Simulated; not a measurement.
# AlN in GaN: predicting the transmission of holes through a thicker layer

How it was computed: unnamed code, plane waves with PAW datasets, LDA. A layer of AlN (zinc blende 001) is set into GaN (zinc blende 001), which serves as both leads, on a net of side 3.111 Å (strains of −3.3 and 0.0 % against typed lattice constants near PBE's; against this functional's own they differ, even in sign), with spacings from relaxations of each crystal; the joins are as laid, not relaxed. T is the transmission of one spin for holes 0.15 eV into the lead's valence band (from the first grid energy with a channel), at the zone centre across the current, summed over the channels open there; d is the cell's length less the lead's stretch. The valence offset, layer less lead, is −0.98 eV between the band edges, whatever their valley.

The runs shown:

```
stack (planes)  d (Å)       T
GaN 16 / AlN 2   2.16   0.812
GaN 16 / AlN 6   6.44  0.0751
GaN 16 / AlN 8   8.57  0.0278
```

Task: A further stack, GaN 16 / AlN 10, has d = 10.71 Å. Fit T ∝ exp(−βd) to the rows shown and predict its T.

**Worked fit.** Take y = ln T: −0.21, −2.59 and −3.58. The means are d = 5.72 Å and y = −2.13; Σ(Δd Δy) = −11.31 and Σ(Δd)² = 21.31, so the slope is −0.531 Å⁻¹ (β = 0.531 Å⁻¹). At d = 10.71 Å, y = −2.13 − 0.531 × 4.99 = −4.77, or T = 8.46e−3.

**The withheld run.** The run gave T = 0.0102. The prediction is 0.83 times that, too low by 17 %.

**Limits.** The energy is tied to a grid of 0.07 eV, and to each cell's own Fermi level, so its depth in the band drifts by up to a step between stacks, which bends ln T. Semilocal functionals make gaps too small, often by an eV or more, which enters masses, offsets and β. No spin-orbit coupling. Series are chosen for lead steps under 40 meV (30 for wells), a barrier that blocks and a steady trend in the rows shown; the data set holds 236 series of this kind, and not all pass.

Wall times in the study that this comes from, which may hold more runs than are used here (LDA), all on 4 threads of Intel Xeon Platinum 8488C (Sapphire Rapids), shared host:

| run | formula | atoms | k-mesh | cutoff | runs | wall time |
| --- | --- | --- | --- | --- | --- | --- |
| cell relaxation | AlN | 4 | 8×8×6 | 420 eV | 1 | 7.1 s |
| SCF and bands | AlN | 4 | 8×8×6 | 420 eV | 1 | 2.6 s |
| cell relaxation | GaN | 4 | 8×8×6 | 420 eV | 1 | 15 s |
| SCF and bands | GaN | 4 | 8×8×6 | 420 eV | 1 | 3.5 s |
| SCF and transmission | AlGa8N9 | 18 | 8×8×1 | 420 eV | 1 | 19 s |
| SCF and transmission | Al3Ga8N11 | 22 | 8×8×1 | 420 eV | 1 | 29 s |
| SCF and transmission | AlGa2N3 | 24 | 8×8×1 | 420 eV | 1 | 24 s |
| SCF, transmission and DOS | Al5Ga8N13 | 26 | 8×8×1 | 420 eV | 2 | 37 to 39 s each |
| align-bands (post-processing) | Al5Ga8N13 | 26 | – | – | 1 | 0.14 s |
| relaxation of atoms | Al5Ga8N13 | 26 | 8×8×1 | 420 eV | 1 | 62 s |

[Logs are printed without paths, hosts, clocks, repeated set-up lines and the standing remarks that a program may print on its own settings, such as how far it seeks lower states.]
